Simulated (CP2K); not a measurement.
# Core excitations of s-triazine

Where do the core excitations of s-triazine lie (N K edge), and which settings decide that?

Main program and level: CP2K 2026.2; linear-response TDDFT with core-valence separation, all-electron GAPW.

**1. The starting structure**

Bond lengths: C1–N2 1.332 Å, N2–C3 1.332 Å, C3–N4 1.332 Å, N4–C5 1.332 Å, C1–N6 1.332 Å, C5–N6 1.332 Å, C1–H7 1.085 Å, C3–H8 1.085 Å, C5–H9 1.085 Å. Angles: C1–N2–C3 113.9°, N2–C1–N6 126.1°, N2–C1–H7 116.9°, N6–C1–H7 116.9°, N2–C3–N4 126.1°, N2–C3–H8 116.9°, N4–C3–H8 116.9°, C3–N4–C5 113.9°, N4–C5–N6 126.1°, N4–C5–H9 116.9°, N6–C5–H9 116.9°, C1–N6–C5 113.9°.

**2. Geometry**

The start structure is a rough guess, built from the bonding pattern.

run.inp reads:

```
&GLOBAL
  PROJECT mol
  RUN_TYPE GEO_OPT
  PRINT_LEVEL LOW
  PREFERRED_DIAG_LIBRARY SCALAPACK
&END GLOBAL
&MOTION
  &GEO_OPT
    OPTIMIZER BFGS
    MAX_ITER 60
    MAX_FORCE 6.0E-4
    MAX_DR 6.0E-3
    RMS_DR 3.0E-3
  &END GEO_OPT
&END MOTION
&FORCE_EVAL
  &DFT
    BASIS_SET_FILE_NAME BASIS_MOLOPT_UZH
    POTENTIAL_FILE_NAME POTENTIAL_UZH
    CHARGE 0
    &MGRID
      CUTOFF 320
      REL_CUTOFF 40
    &END MGRID
    &SCF
      EPS_SCF 1.0E-6
      MAX_SCF 60
    &END SCF
    &XC
      &XC_FUNCTIONAL PBE
      &END XC_FUNCTIONAL
    &END XC
  &END DFT
  &SUBSYS
    &CELL
      ABC 12 12 12
      PERIODIC XYZ
    &END CELL
    &TOPOLOGY
      &CENTER_COORDINATES
      &END CENTER_COORDINATES
    &END TOPOLOGY
    &COORD
      C     1.169100   -0.542700    0.028000
      N     0.126400   -1.361800   -0.100900
      C    -1.050300   -0.737600   -0.122900
      N    -1.243600    0.577300   -0.029800
      C    -0.118800    1.280300    0.094900
      N     1.117200    0.784500    0.130700
      H     2.152800   -0.999300    0.051500
      H    -1.933900   -1.358100   -0.226300
      H    -0.218800    2.357400    0.174700
    &END COORD
    &KIND C
      BASIS_SET TZV2P-MOLOPT-PBE-GTH-q4
      POTENTIAL GTH-PBE-q4
    &END KIND
    &KIND N
      BASIS_SET TZV2P-MOLOPT-PBE-GTH-q5
      POTENTIAL GTH-PBE-q5
    &END KIND
    &KIND H
      BASIS_SET TZV2P-MOLOPT-PBE-GTH-q1
      POTENTIAL GTH-PBE-q1
    &END KIND
  &END SUBSYS
&END FORCE_EVAL
```

On the command line:

```bash
$ OMP_NUM_THREADS=4 cp2k.psmp -i run.inp -o run.out
```

Numbers of over 12 decimals in the logs are rounded to 6 here.

The log of the run:

```text
 [... set-up and first SCF ...]
    15 DIIS/Diag.  0.51E-06    0.8     0.00000053       -48.6527600688 -1.10E-12
  *** SCF run converged in    15 steps ***
  Electronic density on regular grids:        -30.0000000000       -0.0000000000
  Core density on regular grids:               29.9999999982       -0.0000000018
  Total charge density on r-space grids:       -0.0000000019
  Total charge density g-space grids:          -0.0000000019
  Overlap energy of the core charge distribution:               1.68857e-06
[...]
Total charge density on r-space grids:       -0.0000000016
  Total charge density g-space grids:          -0.0000000016
  Overlap energy of the core charge distribution:               1.31197e-06
  Self energy of the core charge distribution:               -118.756594
  Core Hamiltonian energy:                                     35.713733
  Hartree energy:                                              48.190235
  Exchange-correlation energy:                                -13.801298
  Total energy:                                               -48.653922
 ENERGY| Total FORCE_EVAL ( QS ) energy [hartree]            -48.653922
```

It took 2.4 min on 4 threads of Arm Neoverse V2, shared host; peak memory 1 GiB.

The optimisation converged. Bond lengths (Å): C1–N2 1.345, C1–N6 1.344, N2–C3 1.343, C3–N4 1.344, N4–C5 1.343, C5–N6 1.344, C–H 1.093.

**3. N K edge, PBEh(45%), aug-cc-pVDZ**

One atom of each bonding pattern is excited: N2 (bonded to 2 C), counted 3 times.

run.inp reads:

```
&GLOBAL
  PROJECT mol
  RUN_TYPE ENERGY
  PRINT_LEVEL LOW
  PREFERRED_DIAG_LIBRARY SCALAPACK
&END GLOBAL
&FORCE_EVAL
  &DFT
    BASIS_SET_FILE_NAME EMSL_BASIS_SETS
    POTENTIAL_FILE_NAME POTENTIAL
    AUTO_BASIS RI_XAS MEDIUM
    CHARGE 0
    &MGRID
      CUTOFF 300
      REL_CUTOFF 50
      NGRIDS 5
    &END MGRID
    &QS
      METHOD GAPW
    &END QS
    &POISSON
      PERIODIC NONE
      PSOLVER WAVELET
    &END POISSON
    &SCF
      SCF_GUESS ATOMIC
      EPS_SCF 1.0E-07
      MAX_SCF 60
    &END SCF
    &XC
      &XC_FUNCTIONAL
        &HYB_GGA_XC_PBEH
          _BETA 0.45
        &END HYB_GGA_XC_PBEH
      &END XC_FUNCTIONAL
      &HF
        FRACTION 0.45
        &MEMORY
          MAX_MEMORY 6000
        &END MEMORY
      &END HF
    &END XC
    &XAS_TDP
      &DONOR_STATES
        DEFINE_EXCITED BY_INDEX
        ATOM_LIST 2
        STATE_TYPES 1s
        N_SEARCH 6
        LOCALIZE
      &END DONOR_STATES
      TAMM_DANCOFF T
      N_EXCITED 30
      GRID N 150 200
      &KERNEL
        RI_REGION 3
        &XC_FUNCTIONAL
          &HYB_GGA_XC_PBEH
            _BETA 0.45
          &END HYB_GGA_XC_PBEH
        &END XC_FUNCTIONAL
        &EXACT_EXCHANGE
          FRACTION 0.45
        &END EXACT_EXCHANGE
      &END KERNEL
    &END XAS_TDP
    &LOCALIZE
    &END LOCALIZE
  &END DFT
  &SUBSYS
    &CELL
      ABC 13 13 13
      PERIODIC NONE
    &END CELL
    &TOPOLOGY
      &CENTER_COORDINATES
      &END CENTER_COORDINATES
    &END TOPOLOGY
    &COORD
      C     1.188095   -0.523513    0.045548
      N     0.152520   -1.375189   -0.059952
      C    -1.043781   -0.765932   -0.106122
      N    -1.265325    0.558567   -0.052790
      C    -0.144006    1.289563    0.061035
      N     1.112475    0.816195    0.113830
      H     2.188187   -0.963656    0.078310
      H    -1.922211   -1.410485   -0.196337
      H    -0.265954    2.374450    0.116479
    &END COORD
    &KIND C
      BASIS_SET aug-cc-pVDZ
      POTENTIAL ALL
    &END KIND
    &KIND N
      BASIS_SET aug-cc-pVDZ
      POTENTIAL ALL
    &END KIND
    &KIND H
      BASIS_SET aug-cc-pVDZ
      POTENTIAL ALL
    &END KIND
  &END SUBSYS
&END FORCE_EVAL
```

The log of the run:

```text
[banner, memory and clock lines left out]
 [... set-up lines ...]
 [... banner ...]
 TOTAL NUMBERS AND MAXIMUM NUMBERS
  Total number of            - Atomic kinds:                                   3
                             - Atoms:                                          9
                             - Shell sets:                                    63
                             - Shells:                                        69
                             - Primitive Cartesian functions:                123
                             - Cartesian basis functions:                    177
                             - Spherical basis functions:                    165
  Maximum angular momentum of the orbital basis functions:                     2
 SCF PARAMETERS         Density guess:                                    ATOMIC
                        max_scf:                                              60
                        max_scf_history:                                       0
                        max_diis:                                              4
                        eps_scf:                                        1.00E-07
                        eps_scf_history:                                0.00E+00
                        eps_diis:                                       1.00E-01
                        eps_eigval:                                     1.00E-05
                        level_shift [a.u.]:                             0.000000
                        Mixing method:                           DIRECT_P_MIXING
                        No outer SCF
 Extrapolation method: initial_guess
 Number of electrons:                                                         42
 Number of occupied orbitals:                                                 21
 Number of molecular orbitals:                                                21
 Number of orbital functions:                                                165
 Number of independent orbital functions:                                    165
 SCF WAVEFUNCTION OPTIMIZATION
  Step     Update method      Time    Convergence         Total energy    Change
     1 P_Mix/Diag. 0.40E+00    6.2     0.35530343      -281.8852172106 -2.82E+02
     2 P_Mix/Diag. 0.40E+00    1.8     0.21784111      -280.9582661836  9.27E-01
     3 P_Mix/Diag. 0.40E+00    1.8     0.13542527      -280.5337225821  4.25E-01
     4 P_Mix/Diag. 0.40E+00    1.7     0.08816250      -280.3283464136  2.05E-01
     5 DIIS/Diag.  0.69E-02    1.7     0.07205808      -280.2234211894  1.05E-01
     6 DIIS/Diag.  0.19E-02    1.6     0.00104639      -280.0931623149  1.30E-01
     7 DIIS/Diag.  0.85E-03    1.6     0.00115826      -280.0931708174 -8.50E-06
     8 DIIS/Diag.  0.74E-03    1.6     0.00057989      -280.0931721368 -1.32E-06
     9 DIIS/Diag.  0.19E-03    1.6     0.00020567      -280.0931729814 -8.45E-07
    10 DIIS/Diag.  0.56E-04    1.6     0.00002591      -280.0931730765 -9.52E-08
    11 DIIS/Diag.  0.14E-04    1.5     0.00001473      -280.0931730815 -5.01E-09
    12 DIIS/Diag.  0.10E-04    1.6     0.00000560      -280.0931730819 -4.07E-10
    13 DIIS/Diag.  0.69E-05    1.7     0.00000330      -280.0931730820 -8.74E-11
    14 DIIS/Diag.  0.10E-05    1.7     0.00000061      -280.0931730821 -5.18E-11
    15 DIIS/Diag.  0.37E-06    1.7     0.00000020      -280.0931730821 -9.09E-13
    16 DIIS/Diag.  0.13E-06    1.7     0.00000006      -280.0931730821 -4.55E-13
  *** SCF run converged in    16 steps ***
  Electronic density on regular grids:        -30.8137509010       11.1862490990
  Core density on regular grids:               42.0000000000       -0.0000000000
  Hard and soft densities (Lebedev):         -196.8432018456     -185.6569524317
  Total Rho_soft + Rho1_hard - Rho1_soft      -42.0000003150
  Total charge density (r-space):              -0.0000003150
  Total Rho_soft + Rho0_soft (g-space):        -0.0000003693
  Overlap energy of the core charge distribution:               4.4976e-06
  Self energy of the core charge distribution:               -234.968392
  Core Hamiltonian energy:                                    -43.004728
  Hartree energy:                                              87.036066
  Exchange-correlation energy:                                 -8.461344
  Hartree-Fock Exchange energy:                               -16.361914
  GAPW| Exc from hard and soft atomic rho1:                   -12.915091
  GAPW| local Eh = 1 center integrals:                        -51.417774
  Total energy:                                              -280.093173
  !===========================================================================!
  !                              XAS TDP                                      !
  !    Starting TDDFPT driven X-rays absorption spectroscopy calculations     !
  !===========================================================================!
  # Create and initialize the XAS_TDP environment
 LOCALIZE| The spread relative to a set of orbitals is computed
 LOCALIZE| Orbitals to be localized: Those with index between          1 and        6
 LOCALIZE| Spread defined by the Berry phase operator
 LOCALIZE| Optimal unitary transformation generated by Jacobi algorithm
  XAS_TDP| Reference calculation: Restricted Closed-Shell Kohn-Sham
  XAS_TDP| Tamm-Dancoff Approximation (TDA): On
  XAS_TDP| Transition Dipole Representation: VELOCITY
  XAS_TDP| EPS_PGF_XAS: 1.0E-05 (= EPS_PGF_ORB)
  XAS_TDP| EPS_FILTER: 1.0E-10
  XAS_TDP| Radial Grid(s) Info: Kind,  na,  nr
                                   N, 150, 200
  XAS_TDP| RI Region's Radius:  3.00 Ang
  XAS_TDP| XC Kernel Functional(s) used for the kernel:
 [... set-up lines ...]
  XAS_TDP| Exact Exchange Kernel: Yes
  EXACT_EXCHANGE| Scale: 0.450
  EXACT_EXCHANGE| Potential : Coulomb
  EXACT_EXCHANGE| EPS_SCREENING: 1.0E-08
  XAS_TDP| Overlap matrix occupation:  1.00
  # Localizing core orbitals for better identification
    Spread Functional     sum_in -w_i ln(|z_in|^2)    sum_in w_i(1-|z_in|^2)
                          sum_in w_i(1-|z_in|^2)/n
    Initial Spread (Berry) :                 1.9675782566        1.9516497218
                                             0.3252749536
    Localization by iterative Jacobi rotation
    Localization  for spin   1 converged in      2 iterations
    Spread Functional     sum_in -w_i ln(|z_in|^2)    sum_in w_i(1-|z_in|^2)
                          sum_in w_i(1-|z_in|^2)/n
    Total Spread (Berry) :                   0.5078655725        0.5073848068
                                             0.0845641345
  # Diagonalize localized MOs wrt the KS matrix in the subspace of each excited
    atom for better donor state identification.
  # Assign the relevant subset of the    6  lowest energy MOs to excited atoms
                    Associated    Associated        Distance to   MO spread (Ang^2)
  Spin  MO index    atom index     atom kind    MO center (Ang)   -w_i ln(|z_ij|^2)
     1         1             2             N          1.873E-04           1.985E-02
  # Integrating the xc kernel on the atomic grids ...
      Excited atom, natoms in RI_REGION:
                 2                    8
  # Computing the RI 3-center Coulomb integrals ...
  # Computing the RI 3-center Exchange integrals for batch    1(/   1) of 1 atoms of kind: N
  # Start of calculations for donor state of type 1s for atom   2 of kind N
    The following localized MO(s) have been associated with the donor state(s)
    based on the overlap with the components of a minimal STO basis:
                                             Spin   MO index     overlap(sum)
                                                1          1          0.99284
    The next best overlap for spin 1 is 0.00000 for MO with index    1
    Mulliken population analysis retricted to the associated MO(s) yields:
                                                  Spin  MO index     charge
                                                     1         1      0.993
    Calculations done:
    First singlet XAS excitation energy (eV):                394.934053
  !===========================================================================!
  !     End of TDDFPT driven X-rays absorption spectroscopy calculations      !
  !===========================================================================!
 ENERGY| Total FORCE_EVAL ( QS ) energy [hartree]           -280.093173
```

Wall time 36 s (4 threads); peak memory 1.8 GiB; 91 s of CPU time.

165 basis functions. The leading line of an atom is its first one with 35 % of the strongest within 2.5 eV of its lowest line over the strength cut. The first lines with a strength over 0.0015, states within 0.01 eV together:

| atom | energy (eV) | states | strength, one atom |
| --- | --- | --- | --- |
| N2 (bonded to 2 C), 3 alike | 394.93 | 1 | 0.0500 |
|  | 400.67 | 1 | 0.0038 |
|  | 400.70 | 1 | 0.0023 |
|  | 401.71 | 1 | 0.0024 |
|  | 401.91 | 1 | 0.0063 |
|  | 402.74 | 1 | 0.0049 |
|  | 402.93 | 1 | 0.0029 |

On this uncorrected scale the thresholds (GW2X ionisation energy less its shift, from the run below) lie at N2 401.4 eV; lines above them are discretised continuum.

Broadened with Gaussians of full width 0.5 eV, alike atoms added (oscillator strength per eV; rows of zeros left out):

| E (eV) | sum |
| --- | --- |
| 394.25 | 0.002 |
| 394.50 | 0.036 |
| 394.75 | 0.193 |
| 395.00 | 0.267 |
| 395.25 | 0.094 |
| 395.50 | 0.008 |
| 399.50 | 0.001 |
| 399.75 | 0.001 |
| 400.00 | 0.001 |
| 400.25 | 0.005 |
| 400.50 | 0.025 |
| 400.75 | 0.033 |
| 401.00 | 0.013 |
| 401.25 | 0.006 |
| 401.50 | 0.019 |
| 401.75 | 0.042 |
| 402.00 | 0.039 |
| 402.25 | 0.017 |
| 402.50 | 0.025 |
| 402.75 | 0.045 |
| 403.00 | 0.042 |
| 403.25 | 0.066 |
| 403.50 | 0.086 |
| 403.75 | 0.047 |
| 404.00 | 0.061 |
| 404.25 | 0.104 |
| 404.50 | 0.053 |
| 404.75 | 0.008 |
| 405.00 | 0.013 |
| 405.25 | 0.087 |
| 405.50 | 0.166 |
| 405.75 | 0.090 |
| 406.00 | 0.036 |
| 406.25 | 0.027 |
| 406.50 | 0.008 |

**4. GW2X correction, N K edge**

Changed: GW2X switched on. The orbitals of the earlier run with this functional and basis are copied in, so most of the SCF is skipped.

run.inp: that of step 3 with these lines changed.

```diff
@@ -25,3 +25,3 @@
     &SCF
-      SCF_GUESS ATOMIC
+      SCF_GUESS RESTART
       EPS_SCF 1.0E-07
@@ -64,2 +64,4 @@
       &END KERNEL
+      &GW2X
+      &END GW2X
     &END XAS_TDP
```

The log of the run:

```text
 [... SCF ...]
 Total energy:                                              -280.093173
 [...]
  # Start of calculations for donor state of type 1s for atom   2 of kind N
    The following localized MO(s) have been associated with the donor state(s)
    based on the overlap with the components of a minimal STO basis:
                                             Spin   MO index     overlap(sum)
                                                1          1          0.99284
    The next best overlap for spin 1 is 0.00000 for MO with index    1
    Mulliken population analysis retricted to the associated MO(s) yields:
                                                  Spin  MO index     charge
                                                     1         1      0.993
    - GW2X correction for donor MO with spin  1 and MO index    1:
                             iteration                convergence (eV)
                                     1                       13.966175
                                     2                        3.729805
                                     3                        0.091478
                                     4                        0.000046
      Final GW2X shift for this donor MO (eV):   5.004184
    Calculations done:
    First singlet XAS excitation energy (eV):                399.938237
    Ionization potentials for XPS (GW2X):                    406.376406
  !===========================================================================!
  !     End of TDDFPT driven X-rays absorption spectroscopy calculations      !
  !===========================================================================!
 ENERGY| Total FORCE_EVAL ( QS ) energy [hartree]           -278.714632
```

It took 14 s on 4 threads; peak memory 1.8 GiB.

The closing ENERGY line (-278.715 Ha) differs from the SCF total energy (-280.093 Ha); it is printed after the GW2X step and isn't used here.

Against PBEh(45%) in aug-cc-pVDZ, the leading line moves by +5.01 eV, to 399.94 eV.

| atom | GW2X shift (eV) | core ionisation energy (eV) | leading line (eV) | term value (eV) |
| --- | --- | --- | --- | --- |
| N2 | 5.00 | 406.38 | 399.94 | 6.44 |

**5. Another functional, N K edge**

Changed: functional from PBEh(45%) to PBEh(60%).

run.inp: that of step 3 with these lines changed.

```diff
@@ -32,3 +32,3 @@
         &HYB_GGA_XC_PBEH
-          _BETA 0.45
+          _BETA 0.60
         &END HYB_GGA_XC_PBEH
@@ -36,3 +36,3 @@
       &HF
-        FRACTION 0.45
+        FRACTION 0.6
         &MEMORY
@@ -57,3 +57,3 @@
           &HYB_GGA_XC_PBEH
-            _BETA 0.45
+            _BETA 0.60
           &END HYB_GGA_XC_PBEH
@@ -61,3 +61,3 @@
         &EXACT_EXCHANGE
-          FRACTION 0.45
+          FRACTION 0.6
         &END EXACT_EXCHANGE
```

The log of the run:

```text
 [... SCF ...]
 Total energy:                                              -280.103227
 [...]
  # Start of calculations for donor state of type 1s for atom   2 of kind N
    The following localized MO(s) have been associated with the donor state(s)
    based on the overlap with the components of a minimal STO basis:
                                             Spin   MO index     overlap(sum)
                                                1          1          0.99394
    The next best overlap for spin 1 is 0.00000 for MO with index    1
    Mulliken population analysis retricted to the associated MO(s) yields:
                                                  Spin  MO index     charge
                                                     1         1      0.994
    Calculations done:
    First singlet XAS excitation energy (eV):                399.799417
  !===========================================================================!
  !     End of TDDFPT driven X-rays absorption spectroscopy calculations      !
  !===========================================================================!
 ENERGY| Total FORCE_EVAL ( QS ) energy [hartree]           -280.103227
```

Elapsed: 39 s, on 4 threads; peak memory 1.8 GiB.

Against PBEh(45%) in aug-cc-pVDZ, the leading line moves by +4.87 eV, to 399.80 eV; the strength of N2's goes from 0.0500 to 0.0577. The next line of N2 over the strength cut lies 6.93 eV higher, against 5.74.

(Continued in part 2 of 2.)

[Banner, clock and machine lines of the logs are left out without a mark of their own.]

[Logs are printed without paths, hosts, clocks, repeated set-up lines and the standing remarks that a program may print on its own settings, such as how far it seeks lower states.]

[Hosts, paths, dates, database ids (printed as entryN), source tags and the programs' standing remarks are cut or masked in the printed files.]
